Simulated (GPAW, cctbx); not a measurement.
# What do these deviations say about the bonding?

stishovite SiO2, P4_2/mnm (no. 136), a = 4.2480 Å, b = 4.2480 Å, c = 2.7066 Å, α = 90.00°, β = 90.00°, γ = 90.00°.

| atom | mult. | x | y | z |
| --- | --- | --- | --- | --- |
| Si1 | 2 | 0 | 0 | 0 |
| O1 | 4 | 0.3069 | 0.3069 | 0 |

The start was typed in with rough parameters and relaxed.

Absolute values of the static structure factors of the conventional cell from DFT (PBE, GPAW) against free spherical atoms, in electrons:

```csv
hkl,d (Å),free atoms,crystal
110,3.004,23.81,23.77
101,2.283,11.32,10.81
200,2.124,3.03,2.29
111,2.011,16.86,17.82
210,1.900,11.26,11.89
211,1.555,19.99,20.13
220,1.502,24.11,24.20
002,1.353,28.13,28.20
310,1.343,10.90,10.77
221,1.313,5.47,5.57
```

**Question.** Which way does charge move, and which reflections show it best?

Project each element's phase sum on the total phase. |F| rises if density moves to atoms that scatter in phase and falls if it moves to atoms that scatter against it; the rule is for low angles, since changes of shape take over beyond. Where all elements are in phase the terms compete, and the compactness of the donor's and the acceptor's density matters too.

| hkl | Si in phase | O in phase | change (e) | (%) |
| --- | --- | --- | --- | --- |
| 110 | +2.0 | +0.5 | -0.05 | -0.2 |
| 101 | +2.0 | -1.4 | -0.52 | -4.5 |
| 200 | +2.0 | -3.0 | -0.74 | -24.5 |
| 111 | 0.0 | +3.5 | +0.95 | +5.7 |
| 210 | 0.0 | +2.5 | +0.64 | +5.6 |
| 211 | +2.0 | +1.1 | +0.14 | +0.7 |
| 220 | +2.0 | +2.3 | +0.09 | +0.4 |
| 002 | +2.0 | +4.0 | +0.07 | +0.3 |

Low-angle reflections that set elements apart and change by more than 0.05 e: 101, 200, 111 and 210 (110 hardly moves and tells little). The signs fit a gain of density on O and a loss on Si. The best witness is 200, -24.5 %, where O enters with -3.0. The real-space density agrees: Voronoi charges Si +0.42, O -0.21 e. The shortest bond, Si–O, has Δρ = +0.18 e/Å³ at its midpoint, on a slope that rises towards one atom.

Wall times of the underlying runs (SiO2), on shared hosts:

| program | run | level | atoms | k-mesh | cutoff | hardware | wall time |
| --- | --- | --- | --- | --- | --- | --- | --- |
| GPAW | relaxation | PBE | 6 | 7×5×5 | 900 eV | 8 MPI ranks of Arm Neoverse N1 | 97 s |
| GPAW | SCF and density | PBE | 6 | 7×5×5 | 550 eV | 8 MPI ranks of Arm Neoverse N1 | 13 s |
| cctbx | structure factors | – | – | – | – | 1 thread of Arm Neoverse N1 | 0.52 s |

Each time is that of one step. Some steps read the files of earlier runs, which need not all be listed here.

[Outputs are excerpts: Python notices, other lines and further rows are left out; steps that failed or that the build refused (PBEsol, TPSS) are not shown.]

[Logs are printed without paths, hosts, clocks, repeated set-up lines and the standing remarks that a program may print on its own settings, such as how far it seeks lower states.]
